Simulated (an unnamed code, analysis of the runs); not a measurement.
# From contact to tunnelling in a linear Zr chain, part 3 of 3

Wanted: the passage from contact to tunnelling in a linear Zr chain.

unnamed code; DFT PBE, plane waves, PAW; relaxation of a chain's period (the session's first sound run).

So far, conductance of the junction (G₀): step 4 (transmission, stretch of the bond -0.2 Å) 4.58; step 9 (stretch of the bond 1.8 Å) 0.872; step 11 (stretch of the bond 2.5 Å) 0.781; step 12 (stretch of the bond 3.3 Å) 0.427; step 13 (stretch of the bond 4.2 Å) 0.116.

## Step 14: Side by side (continued)

The runs together, line spin up. Table of transmission, spin up by energy, zero at the Fermi level:

| energy (eV) | -0.2 | 0.3 | 1.2 | 1.8 | 3.3 | 4.2 |
| --- | --- | --- | --- | --- | --- | --- |
| -2.0000 | 0.951 | 0.966 | 1.000 | 0.536 | 0.0216 | 0.00330 |
| -1.7550 | 1.37 | 0.984 | 0.985 | 0.665 | 0.0538 | 0.00877 |
| -1.5100 | 2.64 | 2.04 | 0.949 | 0.544 | 0.0540 | 0.00986 |
| -1.2650 | 3.25 | 2.89 | 1.26 | 0.839 | 0.105 | 0.0210 |
| -0.9850 | 3.62 | 3.19 | 1.33 | 0.880 | 0.148 | 0.0309 |
| -0.7400 | 3.80 | 3.62 | 1.44 | 0.589 | 0.0758 | 0.0168 |
| -0.4950 | 3.83 | 3.67 | 1.33 | 0.549 | 0.0796 | 0.0191 |
| -0.2500 | 4.67 | 4.32 | 1.13 | 0.667 | 0.136 | 0.0359 |
| -0.2150 | 4.70 | 4.33 | 2.08 | 1.19 | 0.158 | 0.0408 |
| -0.0050 | 5.36 | 4.61 | 1.29 | 0.917 | 0.248 | 0.0702 |
| 0.2400 | 5.64 | 5.20 | 1.55 | 1.06 | 0.340 | 0.104 |
| 0.4150 | 5.72 | 5.34 | 1.70 | 1.10 | 0.396 | 0.131 |
| 0.4850 | 5.73 | 5.30 | 1.51 | 1.08 | 0.422 | 0.144 |
| 0.7650 | 5.54 | 4.84 | 1.59 | 1.14 | 0.546 | 0.218 |
| 1.0100 | 5.36 | 4.59 | 1.42 | 1.11 | 0.623 | 0.283 |
| 1.2550 | 5.36 | 4.77 | 1.54 | 1.11 | 0.646 | 0.322 |
| 1.3250 | 5.42 | 4.83 | 1.81 | 1.15 | 0.648 | 0.330 |
| 1.5000 | 3.32 | 2.72 | 1.12 | 1.02 | 0.650 | 0.356 |
| 1.7450 | 2.91 | 2.46 | 1.12 | 1.02 | 0.695 | 0.425 |

## Step 15: Fit

This step: exponential fit of the tunnelling conductance (analysis of the runs above).

A straight line through the logarithm tests for exponential decay.

The conductance of the junction by stretch of one bond:

| stretch of one bond (Å) | conductance of the junction (G₀) |
| --- | --- |
| 1.800 | 0.872 |
| 2.500 | 0.781 |
| 3.300 | 0.427 |
| 4.200 | 0.116 |

Least-squares line through the logarithm of the conductance of the junction (ln values against stretch of one bond). The fit:

| slope | intercept | r.m.s. residual | points |
| --- | --- | --- | --- |
| -0.8471 | 1.652 | 0.2565 | 4 |

By hand, from the two widest gaps: β = ln(0.427 / 0.116) / 0.9 Å = 1.44 per Å. With G ∝ exp(−2κd), κ = 0.722 Å⁻¹, and a flat barrier of ħ²κ²/2m = 3.81 eV·Å² × κ² = 1.99 eV would give it.

## Step 16: A repeat with changed settings

This step: DFT PBE, plane waves, PAW; transmission of a junction in a chain; changed: scf.occupations = {"method": "methfessel_paxton", "width": 1.0}, scf.max_iter = 100 (unnamed code).

The input of the transmission run (1.2 Å) is made doubtful on purpose.

Input file input.yaml:

```yaml
crystal:
  lattice:
    - [7.5, 0.0, 0.0]
    - [0.0, 7.5, 0.0]
    - [0.0, 0.0, 31.6623865926]
  atoms:
    - { symbol: Zr, position: [0.5, 0.5, 0.0], spin: 0.24 }
    - { symbol: Zr, position: [0.5, 0.5, 0.080175012], spin: 0.24 }
    - { symbol: Zr, position: [0.5, 0.5, 0.160350023], spin: 0.24 }
    - { symbol: Zr, position: [0.5, 0.5, 0.240525035], spin: 0.24 }
    - { symbol: Zr, position: [0.5, 0.5, 0.320700047], spin: 0.24 }
    - { symbol: Zr, position: [0.5, 0.5, 0.400875059], spin: 0.24 }
    - { symbol: Zr, position: [0.5, 0.5, 0.51894993], spin: 0.24 }
    - { symbol: Zr, position: [0.5, 0.5, 0.599124941], spin: 0.24 }
    - { symbol: Zr, position: [0.5, 0.5, 0.679299953], spin: 0.24 }
    - { symbol: Zr, position: [0.5, 0.5, 0.759474965], spin: 0.24 }
    - { symbol: Zr, position: [0.5, 0.5, 0.839649977], spin: 0.24 }
    - { symbol: Zr, position: [0.5, 0.5, 0.919824988], spin: 0.24 }
magnetization:
  spin_polarized: true
kpoints:
  mp_grid: { grid: [1, 1, 4] }
scf:
  occupations: { method: methfessel_paxton, width: 1.0 }
  max_iter: 100
hamiltonian:
  xc: pbe
output:
  transmission:
    e_range: [-2, 2]
    de: 0.035
    kmesh: [1, 1]
    reduced_basis: true
    leads: [[11, 0]]
  dos: { projected: true, e_range: [-4, 3] }
  write_potential: true
  write_density: true
  volumetric_format: npy
```

Command:

```
> dft run input.yaml --threads 4 --pin off --max-ram 8192MiB --backend cpu --events-out ev --progress --plain --runs-dir out
```

It took 3.6 min on 4 threads of AMD EPYC 7R43, shared host; peak memory 4.3 GiB; 13 min of CPU time.

Residual by cycle:

cycle, log10 residual and a bar from the least value:
```
        1        1.6 ##############################
        5       -2.1 ####################
        9       -1.4 ######################
       14       -5.5 ##########
       18       -5.9 #########
       22       -2.2 ###################
       26       -0.5 ########################
       30        0.3 ##########################
       34       -1.7 #####################
       39       -4.9 ############
       43       -6.1 ########
       47       -9.0
```

The run finished. A setting was moved off its sound value on purpose, so it serves as a test and not as the result.

The fault put into the input: a smearing of electronvolts (scf.occupations).

## Step 17: A varied input

This step: DFT PBE, plane waves, PAW; transmission of a junction in a chain; changed: scf.occupations = null, scf.max_iter = 60 (unnamed code).

Changes to input.yaml since step 16:

```diff
@@ -23,4 +23,3 @@
 scf:
-  occupations: { method: methfessel_paxton, width: 1.0 }
-  max_iter: 100
+  max_iter: 60
 hamiltonian:
```

Run time: 0.04 s. Hardware: 4 threads; peak memory 0.03 GiB.

The input was rejected at the start.

The program's message: “Error: YAML parse error: `scf.occupations.method` is required: fixed only where the cell keeps a band gap throughout the run, explicit beside scf.occupations.values (under evaluate: without them), els …”

The change that led to it: scf.occupations = null.

## Step 18: Summary of results

```json
{
 "conductance, bond stretched by -0.2 Å": "4.58 G₀",
 "conductance, bond stretched by 0.3 Å": "4.15 G₀",
 "conductance, bond stretched by 0.7 Å": "2.24 G₀",
 "conductance, bond stretched by 1.2 Å": "1.09 G₀",
 "conductance, bond stretched by 1.8 Å": "0.872 G₀",
 "conductance, bond stretched by 2.5 Å": "0.781 G₀",
 "conductance, bond stretched by 3.3 Å": "0.427 G₀",
 "conductance, bond stretched by 4.2 Å": "0.116 G₀",
 "mean slope of −ln G over the 4 widest gaps": "0.85 per Å, one decade in 2.72 Å"
}
```

What this shows: The conductance falls from 4.58 G₀ to 0.116 G₀ as the bond goes from -0.2 to 4.2 Å of stretch. The fit over the 4 widest gaps begins near contact or bends, so its slope of 0.85 per Å is a mean and no vacuum decay constant. The other bonds were kept at the relaxed length, so the jump to contact of a real chain is absent. Transport is coherent and elastic here: the atoms are frozen, so scattering by vibrations plays no part. No search over magnetic orders was made; another may lie lower. In 8 runs the program finds the step of the lead's Hamiltonian too large, so longer leads may change the transmission. One term of the program's error estimate for a conductance, of a junction or of the perfect wire, reaches 51 % in this session. For the perfect chain only parallel moments were started; its antiparallel and spiral orders were not tested. The lead's cell of one atom keeps the chain straight and evenly spaced; a zigzag or dimerised form may lie lower.

[Logs are printed without paths, hosts, clocks, repeated set-up lines and the standing remarks that a program may print on its own settings, such as how far it seeks lower states.]

[Hosts, paths, dates, database ids (printed as entryN), source tags and the programs' standing remarks are cut or masked in the printed files.]
